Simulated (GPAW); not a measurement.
# STM contrast on 1T-VS2 monolayer

Aim: Tersoff-Hamann images of 1T-VS2 monolayer at several biases.

Program: GPAW 26.7.0. Level of theory: GPAW, PAW setups; layer in a repeated cell with vacuum, relaxation of atoms and in-plane cell, in the first sound run; inputs show where later runs differ. Results are calculated unless marked as measured.

### 1. Set-up

The cell holds 3 atoms: 2 S and 1 V. Cell: a = 3.170 Å, b = 3.170 Å, c = 21.248 Å, α = 90.0°, β = 90.0°, γ = 120.0°. Vacuum lies along c.

### 2. Relaxing the atoms

Forces are removed first; all later runs use this geometry.

run.py

```python
import json
import numpy as np
from ase import Atoms
from ase.filters import FrechetCellFilter
from ase.optimize import BFGS
from gpaw import GPAW, PW

slab = Atoms(
    ['S', 'V', 'S'],
    positions=[
        [1.58500, 0.91510, 9.00000],
        [0.00000, 0.00000, 10.62425],
        [-0.00000, 1.83020, 12.24849]],
    cell=[[3.17, 0.0, 0.0], [-1.585, 2.7453, 0.0], [0.0, 0.0, 21.2485]],
    pbc=[True, True, True],
    magmoms=[0.0, 1.0, 0.0])

slab.calc = GPAW(mode=PW(600), xc='PBE', kpts={'size': (12, 12, 1), 'gamma': True},
                 occupations={'name': 'fermi-dirac', 'width': 0.05}, nbands='160%',
                 convergence={'density': 1e-05}, maxiter=200,
                 symmetry={'tolerance': 1e-3}, txt='slab.txt')
result = {}
# The in-plane cell is free; stress needs a cell that repeats along all three vectors
path = []
opt = BFGS(FrechetCellFilter(slab, mask=[1, 1, 0, 0, 0, 1]), maxstep=0.2)
opt.attach(lambda: path.append((slab.get_potential_energy(), slab.positions.tolist(), slab.get_forces().tolist())))
result['relaxed'] = bool(opt.run(fmax=0.02, steps=45))
result['path'] = path
result['cell'] = slab.cell.tolist()
print('in-plane lattice', slab.cell.cellpar().round(4)[[0, 1, 5]])
energy = slab.get_potential_energy()
fermi = slab.calc.get_fermi_level()
v = slab.calc.get_electrostatic_potential().mean((0, 1)) - fermi
n = slab.calc.get_pseudo_density().mean((0, 1))
L = slab.cell[2, 2]
z = np.arange(len(v)) * L / len(v)
low, high = slab.positions[:, 2].min(), slab.positions[:, 2].max()
below, above = np.interp([low - 6.8, high + 6.8], z, v)
slopes = [np.interp(x, z, np.gradient(v, z)) for x in (low - 6.8, high + 6.8)]
eps = np.array([[slab.calc.get_eigenvalues(k, s) for k in range(len(slab.calc.get_ibz_k_points()))]
                for s in range(slab.calc.get_number_of_spins())]) - fermi
top, bottom = eps[eps < 0].max(), eps[eps > 0].min()
dipole = slab.get_dipole_moment()[2]
print(f'energy {energy:.4f} eV, Fermi level {fermi:.4f} eV, dipole {dipole:.5f} e A')
print(f'potential 6.8 A off the faces, from the Fermi level: lower {below:.4f} eV, upper {above:.4f} eV')
print(f'slope of the potential there: lower {slopes[0]:.5f}, upper {slopes[1]:.5f} eV/A')
print(f'nearest levels on the mesh: {top:.4f} and {bottom:.4f} eV')
print('magnetic moment', round(slab.get_magnetic_moment(), 3))
result.update(energy=energy, fermi=fermi, dipole=dipole, below=below, above=above, slopes=slopes, edges=[top, bottom],
              z=z.tolist(), v=v.tolist(), n=n.tolist(), positions=slab.positions.tolist(),
              forces=slab.get_forces(apply_constraint=False).tolist(), moments=slab.get_magnetic_moments().tolist())
json.dump(result, open('result.json', 'w'))
```

Command:

```console
$ OMP_NUM_THREADS=1 OPENBLAS_NUM_THREADS=1 python run.py
```

Log:

```text
Step          Energy          fmax
BFGS:    0      -18.994246        1.792880
BFGS:    1      -19.084639        1.508682
BFGS:    2      -19.239467        0.541755
BFGS:    3      -19.257629        0.244531
BFGS:    4      -19.260146        0.236801
BFGS:    5      -19.271835        0.075979
BFGS:    6      -19.272617        0.022507
BFGS:    7      -19.272705        0.001989
in-plane lattice [  3.1912   3.1912 120.    ]
energy -19.2645 eV, Fermi level -2.1390 eV, dipole -0.00006 e A
potential 6.8 A off the faces, from the Fermi level: lower 5.5232 eV, upper 5.5235 eV
slope of the potential there: lower -0.00005, upper -0.00008 eV/A
nearest levels on the mesh: -0.0691 and 0.0043 eV
magnetic moment 0.352
```

It took 17 min on 1 thread of Intel Xeon Platinum 8259CL at 2.50GHz (Skylake/Cascade Lake), shared host; peak memory 0.6 GiB.

This step gave:

```yaml
dipole_along_the_normal: -5.89e-5 e·Å
levels_nearest_the_fermi_level_on_the_mesh: -0.06910, 0.004298 eV from the Fermi level
site_moments: -0.02204, 0.3606, -0.02204 μB
sum_of_the_site_moments: 0.3165 μB
```

Electrostatic potential energy of an electron (without an applied field's), less the Fermi level, planar mean against z:

z (Å), electrostatic potential energy of an electron (without an applied field's), less the Fermi level, planar mean (eV) and a bar from the least value:
```
      0.0        5.5 ##############################
      0.5        5.5 ##############################
      1.0        5.5 ##############################
      1.5        5.5 ##############################
      2.0        5.5 ##############################
      2.5        5.5 ##############################
      3.0        5.5 ##############################
      3.5        5.5 ##############################
      4.0        5.5 ##############################
      4.5        5.5 ##############################
      5.0        5.5 ##############################
      5.5        5.5 ##############################
      6.0        5.5 ##############################
      6.5        5.5 ##############################
      7.0        5.5 ##############################
      7.5        5.3 ##############################
      8.0        4.2 ############################
      8.5       -0.8 ######################
      9.0      -16.1 ##
      9.5      -10.9 #########
     10.0       -6.1 ###############
     10.5      -14.1 #####
     11.0       -9.9 ##########
     11.5       -6.0 ###############
     12.0      -17.8 
     12.5       -7.2 ##############
     13.0        2.6 ##########################
     13.5        4.9 #############################
     14.0        5.4 ##############################
     14.5        5.5 ##############################
     15.0        5.5 ##############################
     15.5        5.5 ##############################
     16.0        5.5 ##############################
     16.5        5.5 ##############################
     17.0        5.5 ##############################
     17.5        5.5 ##############################
     18.0        5.5 ##############################
     18.5        5.5 ##############################
     19.0        5.5 ##############################
     19.5        5.5 ##############################
     20.0        5.5 ##############################
     20.5        5.5 ##############################
     21.0        5.5 ##############################
```

The pseudo valence density, planar mean by z:

z (Å), pseudo valence density, planar mean (e/Å³) and a bar:
```
      6.0       0.00 
      6.5       0.00 
      7.0       0.00 
      7.5       0.02 
      8.0       0.07 #
      8.5       0.28 #####
      9.0       0.40 ########
      9.5       0.49 ##########
     10.0       0.50 ##########
     10.5       1.54 ##############################
     11.0       0.89 #################
     11.5       0.47 #########
     12.0       0.42 ########
     12.5       0.39 ########
     13.0       0.16 ###
     13.5       0.03 #
     14.0       0.01 
     14.5       0.00 
     15.0       0.00 
     15.5       0.00
```

Site moment by atom:

```
atom  site moment (μB)
  S1            -0.022
  V2             0.361
  S3            -0.022
```

The relaxation lowered the energy of the cell by 0.279 eV (energies extrapolated to zero smearing; the optimiser's log prints free energies). The largest force left on a free atom is 0.0020 eV/Å.

### 3. Plane waves, PBE

With the geometry fixed, the planar mean of the potential gives the vacuum level on each side.

This step: GPAW, PAW setups; slab in vacuum (GPAW 26.7.0).

The cell differs from the one that the last finished run ended in (c 21.248 → 20.945 Å).

run.py

```python
import json
import numpy as np
from ase import Atoms
from ase.dft.stm import STM
from gpaw import GPAW, PW

slab = Atoms(
    ['S', 'V', 'S'],
    positions=[
        [1.59560, 0.92122, 9.00000],
        [-0.00000, 0.00000, 10.47235],
        [-0.00000, 1.84243, 11.94468]],
    cell=[[3.19119, -0.0, 0.0], [-1.5956, 2.76365, 0.0], [0.0, 0.0, 20.9447]],
    pbc=[True, True, False],
    magmoms=[0.0, 1.0, 0.0])

slab.calc = GPAW(mode=PW(400), xc='PBE', kpts={'size': (12, 12, 1), 'gamma': True},
                 occupations={'name': 'fermi-dirac', 'width': 0.05}, nbands='160%',
                 convergence={'density': 1e-05}, maxiter=200,
                 poissonsolver={'dipolelayer': 'xy'},
                 symmetry={'tolerance': 1e-3}, txt='slab.txt')
result = {}
energy = slab.get_potential_energy()
fermi = slab.calc.get_fermi_level()
v = slab.calc.get_electrostatic_potential().mean((0, 1)) - fermi
n = slab.calc.get_pseudo_density().mean((0, 1))
L = slab.cell[2, 2]
z = np.arange(len(v)) * L / len(v)
low, high = slab.positions[:, 2].min(), slab.positions[:, 2].max()
below, above = np.interp([low - 6.8, high + 6.8], z, v)
slopes = [np.interp(x, z, np.gradient(v, z)) for x in (low - 6.8, high + 6.8)]
eps = np.array([[slab.calc.get_eigenvalues(k, s) for k in range(len(slab.calc.get_ibz_k_points()))]
                for s in range(slab.calc.get_number_of_spins())]) - fermi
top, bottom = eps[eps < 0].max(), eps[eps > 0].min()
dipole = slab.get_dipole_moment()[2]
print(f'energy {energy:.4f} eV, Fermi level {fermi:.4f} eV, dipole {dipole:.5f} e A')
print(f'potential 6.8 A off the faces, from the Fermi level: lower {below:.4f} eV, upper {above:.4f} eV')
print(f'slope of the potential there: lower {slopes[0]:.5f}, upper {slopes[1]:.5f} eV/A')
print(f'nearest levels on the mesh: {top:.4f} and {bottom:.4f} eV')
print('magnetic moment', round(slab.get_magnetic_moment(), 3))
result.update(energy=energy, fermi=fermi, dipole=dipole, below=below, above=above, slopes=slopes, edges=[top, bottom],
              z=z.tolist(), v=v.tolist(), n=n.tolist(), positions=slab.positions.tolist(),
              forces=slab.get_forces(apply_constraint=False).tolist(), moments=slab.get_magnetic_moments().tolist())

# Images need the states of the whole zone, up to time reversal
slab.calc = slab.calc.fixed_density(symmetry={'point_group': False}, txt='states.txt', nbands='220%',
                                    convergence={'bands': 'CBM+0.8'})
stm = STM(slab)
result['stm'] = []
for bias in [-0.5, 0.5]:
    height = high + 3.0
    current = stm.get_averaged_current(bias, height)
    x, y, h = stm.scan(bias, current)
    i, f = divmod(height / L * stm.ldos.shape[2], 1)
    I = abs((1 - f) * stm.ldos[:, :, int(i)] + f * stm.ldos[:, :, int(i) + 1])
    print(f'bias {bias} V: mean current at 3.0 A {current:.4e}, corrugation {np.ptp(h):.4f} A')
    result['stm'].append(dict(bias=bias, current=current, h=(h - high).tolist(), I=I.tolist()))
json.dump(result, open('result.json', 'w'))
```

Log:

```text
energy -19.2252 eV, Fermi level -2.0905 eV, dipole -0.00013 e A
potential 6.8 A off the faces, from the Fermi level: lower 5.5232 eV, upper 5.5258 eV
slope of the potential there: lower 0.00002, upper -0.00002 eV/A
nearest levels on the mesh: -0.0660 and 0.0072 eV
magnetic moment 0.347
bias -0.5 V: mean current at 3.0 A 2.3135e-05, corrugation 0.3927 A
bias 0.5 V: mean current at 3.0 A 2.7838e-05, corrugation 0.4054 A
```

Elapsed: 3.5 min, on 1 thread; peak memory 0.55 GiB.

Numbers from this step:

```yaml
dipole_along_the_normal: -1.32e-4 e·Å
levels_nearest_the_fermi_level_on_the_mesh: -0.06604, 0.007236 eV from the Fermi level
upper_work_function: 5.526 eV
lower_work_function: 5.523 eV
site_moments: -0.02175, 0.3554, -0.02175 μB
corrugation_minus_0p5: 0.3927 Å
corrugation_0p5: 0.4054 Å
sum_of_the_site_moments: 0.3119 μB
```

Electrostatic potential energy of an electron (without an applied field's), less the Fermi level, planar mean against z:

z (Å), electrostatic potential energy of an electron (without an applied field's), less the Fermi level, planar mean (eV) and a bar from the least value:
```
        0        5.5 ##############################
        1        5.5 ##############################
        2        5.5 ##############################
        3        5.5 ##############################
        4        5.5 ##############################
        5        5.5 ##############################
        6        5.5 ##############################
        7        5.4 ##############################
        8        3.4 ###########################
        9      -18.5 
       10       -8.1 #############
       11       -7.2 ##############
       12      -18.0 #
       13        3.7 ############################
       14        5.5 ##############################
       15        5.5 ##############################
       16        5.5 ##############################
       17        5.5 ##############################
       18        5.5 ##############################
       19        5.5 ##############################
       20        5.5 ##############################
```

The pseudo valence density, planar mean by z:

```
z (Å)  pseudo valence density, planar mean (e/Å³)
 0.00                                           0
 0.64                                           0
 1.07                                           0
 1.71                                           0
 2.14                                           0
 2.78                                           0
 3.42                                           0
 3.85                                           0
 4.49                                      2.3e-6
 5.13                                      1.5e-5
 5.56                                      5.5e-5
 6.20                                      3.9e-4
 6.63                                     0.00149
 7.27                                      0.0115
 7.91                                      0.0885
 8.34                                       0.272
 8.98                                       0.387
 9.62                                       0.463
10.04                                       0.747
10.69                                        1.34
11.11                                       0.484
11.75                                       0.462
12.40                                       0.379
12.82                                       0.163
13.46                                      0.0230
14.11                                     0.00292
14.53                                      7.6e-4
15.17                                      1.1e-4
15.60                                      2.9e-5
16.24                                      4.3e-6
16.88                                           0
17.31                                           0
17.95                                           0
18.59                                           0
19.02                                           0
19.66                                           0
20.09                                           0
20.73                                           0
```

Tip height over the top atom over a1 and a2. Sample bias -0.5 V, constant current at the mean current 3.0 Å over the top atom.

Values in Å, 15 rows by 15 columns:
```
2.79 2.83 2.90 2.96 3.00 3.05 3.08 3.09 3.08 3.05 3.00 2.96 2.90 2.83 2.79
2.84 2.90 2.96 3.01 3.06 3.10 3.12 3.12 3.10 3.06 3.01 2.96 2.90 2.84 2.81
2.91 2.96 3.01 3.07 3.12 3.14 3.15 3.14 3.12 3.07 3.01 2.96 2.91 2.87 2.87
2.96 3.00 3.06 3.12 3.15 3.16 3.16 3.15 3.12 3.06 3.00 2.96 2.92 2.90 2.92
3.00 3.05 3.10 3.14 3.16 3.17 3.16 3.14 3.10 3.05 3.00 2.96 2.93 2.93 2.96
3.02 3.08 3.12 3.15 3.16 3.16 3.15 3.12 3.08 3.02 2.99 2.96 2.94 2.96 2.99
3.04 3.09 3.12 3.14 3.15 3.14 3.12 3.09 3.04 3.01 2.98 2.96 2.96 2.98 3.01
3.04 3.08 3.10 3.12 3.12 3.10 3.08 3.04 3.01 2.99 2.96 2.95 2.96 2.99 3.01
3.02 3.05 3.06 3.07 3.06 3.05 3.02 3.01 2.99 2.96 2.95 2.95 2.96 2.99 3.01
3.00 3.00 3.01 3.01 3.00 3.00 2.99 2.98 2.96 2.95 2.95 2.95 2.96 2.98 2.99
2.96 2.96 2.96 2.96 2.96 2.96 2.96 2.96 2.95 2.95 2.95 2.95 2.96 2.96 2.96
2.91 2.90 2.90 2.91 2.92 2.93 2.94 2.96 2.96 2.96 2.96 2.96 2.94 2.93 2.92
2.84 2.83 2.84 2.87 2.90 2.93 2.96 2.98 2.99 2.99 2.98 2.96 2.93 2.90 2.87
2.79 2.79 2.81 2.87 2.92 2.96 2.99 3.01 3.01 3.01 2.99 2.96 2.92 2.87 2.81
2.78 2.79 2.84 2.91 2.96 3.00 3.02 3.04 3.04 3.02 3.00 2.96 2.91 2.84 2.79
```
Columns: a1 from 0 to 0.933; rows upwards: a2 from 0 to 0.933.

Local density of states summed over the bias window over a1 and a2. Sample bias -0.5 V, constant height 3.0 Å over the top atom.

Ten even steps from '0' (1.44 × 1e-5 arbitrary) to '9' (3.67 × 1e-5 arbitrary):
```
001245666542100
012456776542100
124578887542100
245789987542111
356899986532112
467899876432223
567888765432234
566776654322234
455555443222234
344443332222233
222222222222222
111111222222211
000011233332110
000012344432100
000123455432100
```
Columns: a1 from 0 to 0.933; rows upwards: a2 from 0 to 0.933.

(Part 1 of 2 ends here.)

[Logs are printed without paths, hosts, clocks, repeated set-up lines and the standing remarks that a program may print on its own settings, such as how far it seeks lower states.]

[Hosts, paths, dates, database ids (printed as entryN), source tags and the programs' standing remarks are cut or masked in the printed files.]
